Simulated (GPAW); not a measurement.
Entries from a set of simulations; values are calculated unless marked as measured. Some values are withheld and marked by numbers in brackets.

Screening of a field by YCl3 monolayer. The cell holds 8 atoms: 6 Cl and 2 Y. Its edges and angles: a = 6.958 Å, b = 6.958 Å, c = 16.994 Å, α = 90.0°, β = 90.0°, γ = 120.0°. Vacuum lies along c. The calculation used GPAW, PAW setups; slab in vacuum (and 2 further levels or steps) in GPAW 26.7.0, with mode pw, cutoff 400 eV, PBE, k mesh (6, 6), fermi-dirac smearing, smearing width 0.05 eV, nbands 160, dipole on, probe 4.8 Å, vac 7 Å in one of its runs. The work function, both faces (Fermi level placed in the gap by the smearing) is 5.79 eV. The ionisation energy from the upper face (highest filled level on the mesh) is 8.39 eV and the electron affinity from the upper face (lowest empty Kohn-Sham level on the mesh) is 3.25 eV. The dipole along the normal is 6.4e-5 e Å, near the numerical noise. The induced dipole per field is [1] and the out-of-plane polarisability per area, α/(ε0 A) is 3.81 Å. It took 9 runs, 65 min in all on 1 thread of Arm Neoverse V1, shared host (the runs of this entry). The layer's cell and atoms come from the relaxation; spin-orbit coupling and temperature are left out.

```xyz
8
Lattice="6.9582 0.0000 0.0000 -3.4791 6.0260 0.0000 0.0000 0.0000 16.9941" Properties=species:S:1:pos:R:3
Cl    4.3488    0.0000    7.0000
Cl   -2.1744    3.7662    7.0000
Cl    1.3047    2.2598    7.0000
Y     0.0000    4.0173    8.4971
Y     3.4791    2.0087    8.4971
Cl    2.6094    0.0000    9.9941
Cl   -1.3047    2.2598    9.9941
Cl    2.1744    3.7662    9.9941
```

**Question.** What are the withheld values?

[1] induced dipole per field (YCl3 monolayer): 0.882 e Å per V/Å. The field induces 0.882 e Å per V/Å, a polarisable thickness α/(ε0 A) of 3.81 Å beside 2.99 Å between the outermost nuclei. A perfect conductor would give the distance between its two image planes; a dielectric of thickness t gives t(1 - 1/ε).

[Logs are printed without paths, hosts, clocks, repeated set-up lines and the standing remarks that a program may print on its own settings, such as how far it seeks lower states.]

[Hosts, paths, dates, database ids (printed as entryN), source tags and the programs' standing remarks are cut or masked in the printed files.]
